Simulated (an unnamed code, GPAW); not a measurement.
**How Au3SI (model structure) absorbs and reflects light**

Aim: the dielectric function of Au3SI (model structure), and the optical constants that follow from it. The structure is a model built here, which may or may not match a known phase. It was built so: All Ag replaced by Au in the Pm-3m structure of Ag3SI. The cell is first relaxed with the unnamed code.

Calculated with GPAW 26.7.0; DFT, PBE, plane-wave PAW (GPAW data sets), scalar-relativistic, RPA, optical limit.

## (1) Starting point

The structure is cubic, space group Pm-3m (No. 221). Conventional cell: a = 4.715 Å, b = 4.715 Å, c = 4.715 Å, α = 90.00°, β = 90.00°, γ = 90.00°. Nearest to Au lie 2 S at 2.36 Å and 8 Au at 3.33 Å and 4 I at 3.33 Å. I has 12 Au at 3.33 Å nearest. Nearest to S lie 6 Au at 2.36 Å. All Ag replaced by Au in the Pm-3m structure of Ag3SI. Farther neighbours and most contacts between anions are not listed.

## (2) Relaxation

The structure was built or cut out here, so it is relaxed before any spectrum is computed.

This step: DFT, PBE, plane-wave PAW, default files, scalar-relativistic, relaxation (unnamed code).

input.yaml reads:

```yaml
crystal:
  lattice:
    - [4.71499705, 0.0, 0.0]
    - [0.0, 4.71499705, 0.0]
    - [0.0, 0.0, 4.71499705]
  atoms:
    - { symbol: Au, position: [0.5, 0.0, 0.5] }
    - { symbol: Au, position: [0.0, 0.5, 0.5] }
    - { symbol: Au, position: [0.5, 0.5, 0.0] }
    - { symbol: I, position: [0.0, 0.0, 0.0] }
    - { symbol: S, position: [0.5, 0.5, 0.5] }
kpoints:
  mp_grid: { grid: [5, 5, 5] }
scf:
  occupations: { method: fermi_dirac, width: 0.05 }
hamiltonian:
  xc: pbe
output:
  forces: true
  stress: true
  write_density: true
  write_potential: true
  elf: true
  volumetric_format: npy
relax:
  f_tol: 0.02
  max_steps: 50
  cell: {}
```

Command:

```
> dft run input.yaml --threads 1 --pin off --max-ram 4096MiB --backend cpu --events-out ev --progress --plain --runs-dir out
```

Numbers of over 12 decimals in the logs are rounded to 6 here.

Log:

```text
Engine: dft, x86_64-unknown-linux-gnu
Pseudopotentials: kind: paw
Pseudopotential: Au, paw, valence charge 19, recommended cutoff 420 eV (normal), Au.paw
Pseudopotential: I, paw, valence charge 17, recommended cutoff 420 eV (normal), I.paw
Pseudopotential: S, paw, valence charge 6, recommended cutoff 420 eV (normal), S.paw
Functional definition: PBE
  parameter kappa = 0.804
  parameter beta = 0.066725
  exchange = pbe_x(kappa = kappa, mu = beta*pi^2/3)
  correlation = pbe_c(beta = beta)
Crystal: 5 atoms, lattice volume = 104.820 Å³
Basis set: ecut = 420 eV, 2103 PW (Γ), exchange–correlation on 64×64×64 points (8 copies of the dense FFT grid, shifted against one another)
Bands: 48, of which v1, the nominal top of the filled ones, is band 40 counted from 1 (39 counted from 0)
Symmetry: 48 space group operations
Space group: Pm-3m (ITA 221), of the structure as read, at distance tolerance 4.7e-5 Å
k-points: 10 of 125
Non-local potential: Au, projectors of the file, l = 0: 3, l = 1: 2, l = 2: 2, l = 3: 1
Non-local potential: I, projectors of the file, l = 0: 2, l = 1: 2, l = 2: 2, l = 3: 2
Non-local potential: S, projectors of the file, l = 0: 2, l = 1: 2, l = 2: 2
PAW form: soft (Blöchl's): semilocal exchange-correlation on the pseudo side does not see the compensation charge
PAW one-centre angular grid: Au, 590 points (default); XC on 64 Gauss nodes
PAW one-centre angular grid: I, 590 points (default); XC on 64 Gauss nodes
PAW one-centre angular grid: S, 110 points (default); XC on 64 Gauss nodes
Initial density: superposition of atomic densities (neutral atoms: chi_scale 0, normalization atom), corrected by the library's trained network
Initial wavefunctions: pseudopotential atomic-orbital guess
Functional: x = pbe(κ = 0.804, μ = 0.219515), c = pbe(β = 0.066725)
SCF iter   1: F=—  HF=-47860.778391 eV  |F-HF|=—  |Δ(HF+E_count)|=         —  Δρ=6.10e-3  dr2=1.45e-1  ethr=1.77e-3  ⟨swp⟩=7.0  Hψ=1934  notcnv=0  defer=3
preconditioner: auto → Resta (q_TF=auto, 2.608 Å⁻¹)  ε∞=7.9  [insulator: Δε(μ)=0.606 eV  Ē_g=9.353 eV  σ=0.050 eV  W_gap=0.57  n_scr=26 (ndim 8)  ℏωp=24.6 eV  f_vac=0.000  D(μ)=2.86/eV (n_scr^D=18)  ε∞_Penn≈7.9]
SCF iter   2: F=—  HF=-47860.750145 eV  |F-HF|=—  |Δ(HF+E_count)|=   2.82e-2  Δρ=2.41e-3  dr2=2.45e-2  ethr=1.81e-4  ⟨swp⟩=2.5  Hψ=625  notcnv=0  defer=17
SCF iter   3: F=—  HF=-47860.743994 eV  |F-HF|=—  |Δ(HF+E_count)|=   6.15e-3  Δρ=8.43e-4  dr2=1.20e-3  ethr=3.06e-5  ⟨swp⟩=2.0  Hψ=554  notcnv=0  defer=17
SCF iter   4: F=—  HF=-47860.743872 eV  |F-HF|=—  |Δ(HF+E_count)|=   1.22e-4  Δρ=2.52e-4  dr2=8.00e-5  ethr=1.50e-6  ⟨swp⟩=2.4  Hψ=678  notcnv=0  defer=17
SCF iter   5: F=—  HF=-47860.743763 eV  |F-HF|=—  |Δ(HF+E_count)|=   1.09e-4  Δρ=6.62e-5  dr2=4.42e-6  ethr=1.00e-7  ⟨swp⟩=2.0  Hψ=744  notcnv=0  defer=17
SCF iter   6: F=—  HF=-47860.743763 eV  |F-HF|=—  |Δ(HF+E_count)|=   7.73e-7  Δρ=2.09e-5  dr2=7.19e-7  ethr=5.53e-9  ⟨swp⟩=2.0  Hψ=834  notcnv=0  defer=17
SCF iter   7: F=-47860.743764 eV  HF=-47860.743764 eV  |F-HF|=1.18e-8  |Δ(HF+E_count)|=   9.51e-8  Δρ=7.76e-6  dr2=7.78e-8  ethr=1.25e-10  ⟨swp⟩=7.0  Hψ=3088  notcnv=0
SCF 1 converged in 7 iterations: F = -47860.743764 eV  dr2 = 7.78e-8
  greatest PAW one-centre occupation: 1.000 electrons in one spin orbital (limit 2), on the Au atom at site 2 (counted from 0), in its partial waves of l = 0
relax step   1: F+E_penalty+E_count = -47860.74376359 eV  Δ(F+E_penalty+E_count) = +0.000e0 eV  max|allowed force component| = 7.352e-29 eV/Å  Δτ_max = 0.0000 Å  P = +11.819 GPa  Ω = 104.820 Å³  (7 SCF iters, dr2 threshold 1.00e-7 eV, accepted)
Crystal: 5 atoms, lattice volume = 119.566 Å³
Basis set: ecut = 420 eV, 2325 PW (Γ), exchange–correlation on 64×64×64 points (8 copies of the dense FFT grid, shifted against one another)
Initial density: handed on by an earlier stage of this run
Initial wavefunctions: those handed on with the density
iter 1 solved again at ethr=1.41e-4 eV; its pass at ethr=3.10e-3 eV (dr2=1.13e-1 eV) is discarded
SCF iter   1: F=—  HF=-47861.256094 eV  |F-HF|=—  |Δ(HF+E_count)|=         —  Δρ=8.02e-3  dr2=1.17e-1  ethr=1.41e-4  ⟨swp⟩=2.1  Hψ=2571  notcnv=0
preconditioner: auto → Kerker (q_TF=auto, 2.552 Å⁻¹)  [metal: Δε(μ)=0.122 eV  Ē_g=8.685 eV  σ=0.050 eV  W_gap=0.44  n_scr=32 (ndim 8)  ℏωp=23.0 eV  f_vac=0.007  D(μ)=2.75/eV (n_scr^D=18)]
SCF iter   2: F=—  HF=-47861.227593 eV  |F-HF|=—  |Δ(HF+E_count)|=   2.85e-2  Δρ=3.35e-3  dr2=1.76e-2  ethr=1.41e-4  ⟨swp⟩=2.1  Hψ=738  notcnv=0
SCF iter   3: F=—  HF=-47861.223014 eV  |F-HF|=—  |Δ(HF+E_count)|=   4.58e-3  Δρ=1.05e-3  dr2=8.82e-4  ethr=2.20e-5  ⟨swp⟩=2.0  Hψ=668  notcnv=0
SCF iter   4: F=—  HF=-47861.222996 eV  |F-HF|=—  |Δ(HF+E_count)|=   1.78e-5  Δρ=1.87e-4  dr2=3.94e-5  ethr=1.10e-6  ⟨swp⟩=2.0  Hψ=837  notcnv=0
SCF iter   5: F=—  HF=-47861.222874 eV  |F-HF|=—  |Δ(HF+E_count)|=   1.22e-4  Δρ=5.14e-5  dr2=6.11e-6  ethr=4.92e-8  ⟨swp⟩=2.6  Hψ=750  notcnv=0
SCF iter   6: F=—  HF=-47861.222875 eV  |F-HF|=—  |Δ(HF+E_count)|=   1.73e-6  Δρ=1.75e-5  dr2=5.70e-7  ethr=7.64e-9  ⟨swp⟩=2.0  Hψ=689  notcnv=0
SCF iter   7: F=-47861.222876 eV  HF=-47861.222876 eV  |F-HF|=1.87e-8  |Δ(HF+E_count)|=   2.52e-7  Δρ=6.60e-6  dr2=8.62e-8  ethr=6.25e-10  ⟨swp⟩=8.6  Hψ=3035  notcnv=0
SCF 2 converged in 7 iterations: F = -47861.222876 eV  dr2 = 8.62e-8
  greatest PAW one-centre occupation: 1.000 electrons in one spin orbital (limit 2), on the Au atom at site 0 (counted from 0), in its partial waves of l = 0
relax step   2: F+E_penalty+E_count = -47861.22287555 eV  Δ(F+E_penalty+E_count) = -4.791e-1 eV  max|allowed force component| = 1.515e-29 eV/Å  Δτ_max = 0.0000 Å  P = +0.199 GPa  Ω = 119.566 Å³  energy of the carried Pulay correction = -3.786e-3 eV  (7 SCF iters, dr2 threshold 5.00e-7 eV, accepted)
Crystal: 5 atoms, lattice volume = 119.854 Å³
iter 1 solved again at ethr=1.50e-8 eV; its pass at ethr=3.10e-3 eV (dr2=1.20e-5 eV) is discarded
SCF iter   1: F=—  HF=-47861.223167 eV  |F-HF|=—  |Δ(HF+E_count)|=         —  Δρ=1.35e-4  dr2=3.04e-5  ethr=1.50e-8  ⟨swp⟩=3.2  Hψ=2353  notcnv=0
eigensolver tolerance schedule calibrated: the retry pair's looser diagonalisation under-reported the residual by θ = 0.60 (0.11/decade); ethr = c·dr2/N_el runs at the constant in force after the calibration composes with the one it found (an armed cap, an earlier calibration), c = 7.7e-2
preconditioner: auto → Resta (q_TF=auto, 2.551 Å⁻¹)  ε∞=8.2  [insulator: Δε(μ)=0.137 eV  Ē_g=8.600 eV  σ=0.050 eV  W_gap=0.50  n_scr=32 (ndim 8)  ℏωp=23.0 eV  f_vac=0.007  D(μ)=2.88/eV (n_scr^D=18)  ε∞_Penn≈8.2]
SCF iter   2: F=—  HF=-47861.223032 eV  |F-HF|=—  |Δ(HF+E_count)|=   1.35e-4  Δρ=4.62e-5  dr2=2.28e-6  ethr=1.50e-8  ⟨swp⟩=2.0  Hψ=690  notcnv=0
SCF iter   3: F=—  HF=-47861.223031 eV  |F-HF|=—  |Δ(HF+E_count)|=   5.28e-7  Δρ=1.87e-5  dr2=2.79e-7  ethr=2.21e-9  ⟨swp⟩=2.0  Hψ=654  notcnv=0
SCF iter   4: F=-47861.223031 eV  HF=-47861.223031 eV  |F-HF|=2.92e-9  |Δ(HF+E_count)|=   7.62e-9  Δρ=3.58e-6  dr2=1.57e-8  ethr=9.54e-11  ⟨swp⟩=8.2  Hψ=3001  notcnv=0
SCF 3 converged in 4 iterations: F = -47861.223031 eV  dr2 = 1.57e-8
  greatest PAW one-centre occupation: 1.000 electrons in one spin orbital (limit 2), on the Au atom at site 1 (counted from 0), in its partial waves of l = 0
relax step   3: F+E_penalty+E_count = -47861.22303134 eV  Δ(F+E_penalty+E_count) = -1.558e-4 eV  max|allowed force component| = 1.694e-28 eV/Å  Δτ_max = 0.0000 Å  P = +0.051 GPa  Ω = 119.854 Å³  energy of the carried Pulay correction = -3.855e-3 eV  (4 SCF iters, dr2 threshold 9.88e-8 eV, accepted)
[...]
relax step   4: F+E_penalty+E_count = -47861.22302351 eV  Δ(F+E_penalty+E_count) = +7.829e-6 eV  max|allowed force component| = 3.208e-29 eV/Å  Δτ_max = 0.0000 Å  P = +0.000 GPa  Ω = 119.955 Å³  energy of the carried Pulay correction = -3.879e-3 eV  (4 SCF iters, dr2 threshold 6.62e-9 eV, accepted)
Basis set: ecut = 420 eV, 2325 PW (Γ), exchange–correlation on 72×72×72 points (8 copies of the dense FFT grid, shifted against one another)
Initial wavefunctions: pseudopotential atomic-orbital guess (no wavefunctions were taken with the density)
iter 1 solved again at ethr=3.64e-7 eV; its pass at ethr=3.10e-3 eV (dr2=2.91e-4 eV) is discarded
SCF iter   1: F=—  HF=-47861.206182 eV  |F-HF|=—  |Δ(HF+E_count)|=         —  Δρ=1.30e-3  dr2=5.92e-5  ethr=3.64e-7  ⟨swp⟩=3.0  Hψ=3051  notcnv=0
preconditioner: auto → Kerker (q_TF=auto, 2.550 Å⁻¹)  [metal: Δε(μ)=0.134 eV  Ē_g=8.596 eV  σ=0.050 eV  W_gap=0.49  n_scr=32 (ndim 8)  ℏωp=23.0 eV  f_vac=0.007  D(μ)=2.87/eV (n_scr^D=18)]
SCF iter   2: F=—  HF=-47861.221082 eV  |F-HF|=—  |Δ(HF+E_count)|=   1.49e-2  Δρ=6.61e-4  dr2=1.32e-5  ethr=7.40e-8  ⟨swp⟩=2.0  Hψ=702  notcnv=0
SCF iter   3: F=—  HF=-47861.225979 eV  |F-HF|=—  |Δ(HF+E_count)|=   4.90e-3  Δρ=5.44e-5  dr2=4.17e-7  ethr=1.65e-8  ⟨swp⟩=2.0  Hψ=702  notcnv=0
SCF iter   4: F=—  HF=-47861.226007 eV  |F-HF|=—  |Δ(HF+E_count)|=   2.81e-5  Δρ=9.85e-6  dr2=4.54e-8  ethr=5.22e-10  ⟨swp⟩=2.0  Hψ=652  notcnv=0
SCF iter   5: F=—  HF=-47861.226008 eV  |F-HF|=—  |Δ(HF+E_count)|=   7.51e-7  Δρ=3.75e-6  dr2=2.03e-8  ethr=5.67e-11  ⟨swp⟩=2.3  Hψ=651  notcnv=0
SCF iter   6: F=—  HF=-47861.226008 eV  |F-HF|=—  |Δ(HF+E_count)|=   6.22e-8  Δρ=1.68e-6  dr2=6.10e-9  ethr=2.54e-11  ⟨swp⟩=2.0  Hψ=658  notcnv=0
SCF iter   7: F=—  HF=-47861.226008 eV  |F-HF|=—  |Δ(HF+E_count)|=   3.05e-9  Δρ=4.07e-7  dr2=3.87e-10  ethr=7.63e-12  ⟨swp⟩=2.0  Hψ=701  notcnv=0
SCF iter   8: F=-47861.226008 eV  HF=-47861.226008 eV  |F-HF|=2.91e-11  |Δ(HF+E_count)|=  2.11e-10  Δρ=1.34e-7  dr2=3.51e-11  ethr=1.00e-12  ⟨swp⟩=6.0  Hψ=2574  notcnv=0
SCF 5 converged in 8 iterations: F = -47861.226008 eV  dr2 = 3.51e-11
relax step   5: F+E_penalty+E_count = -47861.22600814 eV  Δ(F+E_penalty+E_count) = -2.985e-3 eV  max|allowed force component| = 1.288e-29 eV/Å  Δτ_max = 0.0000 Å  P = -0.010 GPa  Ω = 119.955 Å³  stress off target by 9.81e-3 GPa  SCF on the basis re-selected at this cell (its energy is not comparable with the rows above)  (8 SCF iters)
basis re-selected at this cell: Δ(F+E_penalty+E_count) = -2.985e-3 eV, ΔP = -0.010 GPa vs the last step (what re-selecting the basis moved, of the pressure what is left beyond the Pulay correction that the steps carried, after the strain that the cell walked since its last selection, with what the two solves' SCF thresholds leave and, on support functions, any second-order correction that the steps lacked; it is no measure of the basis error at this ecutwfc). The dense FFT grid was sized anew with the basis: this SCF ran on 36×36×36 points, the steps before it on 32×32×32, so part of this shift can come from that change (see relax.cell in the input reference). [rest of the remark cut]
SCF converged after 8 iterations
Free energy (F): -47861.226008 eV
Harris-Foulkes:  -47861.226008 eV  (|F-HF|=2.91e-11)
Internal energy: -47861.202587 eV  (E = F + TS)
E sigma→0 (E₀):  -47861.214298 eV
Entropy (-TS):   -0.023421 eV (-4.684 meV/atom)
Fermi energy:    11.270976 eV
--- Per-component energies (eV) ---
  E_band       = -1366.101337
  E_kinetic    = 2111.770098
  E_local      = -8976.114002  (includes V_loc(G=0)·N_el)
  E_nonlocal   = 164.114551
  E_hartree    = 3939.992998
  E_xc         = -905.001711
  E_vxc        = -1035.825587  (∫ρ·V_xc dr)
  E_paw        = -34539.204775  (= ΣΔE_a)
  E_vpaw       = -1510.036254  (= ΣTr[D̂ρ^β])
  E_aug_tail   = 0.004317  (compensation charges beyond the density's cutoff)
  E_ewald      = -9656.764065
  E_smearing   = -0.023421  (= −TS)
  E_closure    = 0.000000  (closes the sum)
  Σ components = -47861.226008   (vs F -47861.226008, Δ=0.00e0)
--- Forces (eV/Å), atoms counted from 1 ---
  atom   1  Au    -0.00000000    -0.00000000     0.00000000
  atom   2  Au     0.00000000    -0.00000000     0.00000000
  atom   3  Au    -0.00000000    -0.00000000     0.00000000
  atom   4  I     -0.00000000    -0.00000000    -0.00000000
  atom   5  S      0.00000000     0.00000000     0.00000000
  max |Σ_I F_I| component: 3.04e-29 eV/Å
--- Stress (GPa, compression-positive) ---
       -0.009810      -0.000000       0.000000
       -0.000000      -0.009810       0.000000
        0.000000       0.000000      -0.009810
  P = ⅓ Tr σ = -0.0098 GPa (-0.098 kbar)
--- Band table (eV; the first three rows and the last of 10) ---
  k-point 0: bands = [... 36 lower, 9.0902, 9.4979, 9.4979, 9.4979, 11.3887, 11.8929, 11.8929, 18.6187, ... 4 higher]
  k-point 1: bands = [... 36 lower, 9.0081, 9.7640, 9.8405, 9.8405, 11.9010, 12.1154, 12.7879, 17.2043, ... 4 higher]
  k-point 2: bands = [... 36 lower, 9.2310, 9.8169, 10.3046, 10.3046, 11.9190, 13.0495, 15.0860, 16.0858, ... 4 higher]
  k-point 9: bands = [... 36 lower, 9.1079, 10.2363, 10.2363, 10.5342, 14.7972, 15.1721, 15.1721, 15.8484, ... 4 higher]
--- Relaxed structure (4 steps of the walk, 4 accepted, 1 SCFs on fresh bases) ---
  F+E_penalty+E_count = -47861.22600814 eV   max|allowed force component| = 1.288e-29 eV/Å   (the final SCF, on the basis selected at the relaxed cell)
  cell:  # Å, volume = 119.9554 Å³
    - [4.931813, 0, 0]
    - [0, 4.931813, 0.0]
    - [0, 0.0, 4.931813]
  atoms:
    - { symbol: Au, position: [0.5, 0, 0.5] }
    - { symbol: Au, position: [0, 0.5, 0.5] }
    - { symbol: Au, position: [0.5, 0.5, 0] }
    - { symbol: I, position: [0, 0, 0] }
    - { symbol: S, position: [0.5, 0.5, 0.5] }
```

It took 14 s on 1 thread of Intel Xeon Platinum 8259CL at 2.50GHz (Skylake/Cascade Lake), shared host; peak memory 0.48 GiB.

The steps of the relaxation:

```
step  energy less that of the first step (eV)  largest force component (eV/Å)  pressure (GPa)  volume (Å³)
   1                                   0.0000                          0.0000           11.82       104.82
   2                                  -0.4791                          0.0000            0.20       119.57
   3                                  -0.4793                          0.0000            0.05       119.85
   4                                  -0.4793                          0.0000            0.00       119.96
  5*                                  -0.4822                          0.0000           -0.01       119.96
```

Relaxation steps marked * repeat the geometry before them on a plane-wave basis chosen anew for their cell, so energy and pressure can jump there.

The run keeps the 48 symmetry operations that it works with, so distortions that break them were not tested.

```
conventional cell, symmetrised  before  after   change
                         a (Å)   4.715  4.932   +4.6 %
                         b (Å)   4.715  4.932   +4.6 %
                         c (Å)   4.715  4.932   +4.6 %
              volume (Å³/atom)   20.96  23.99  +14.4 %
```

The relaxed structure:

```
Au I S
1.0
     4.93181    0.00000    0.00000
     0.00000    4.93181    0.00000
     0.00000    0.00000    4.93181
Au I S
3 1 1
Direct
  0.50000 0.00000 0.50000
  0.00000 0.50000 0.50000
  0.50000 0.50000 0.00000
  0.00000 0.00000 0.00000
  0.50000 0.50000 0.50000
```

The relaxation ends with a pressure of -0.01 GPa.

(Part 1 of 3 ends here.)

[Machine, clock and banner lines and Python warnings are left out of the logs.]

[Logs are printed without paths, hosts, clocks, repeated set-up lines and the standing remarks that a program may print on its own settings, such as how far it seeks lower states.]

[Hosts, paths, dates, database ids (printed as entryN), source tags and the programs' standing remarks are cut or masked in the printed files.]
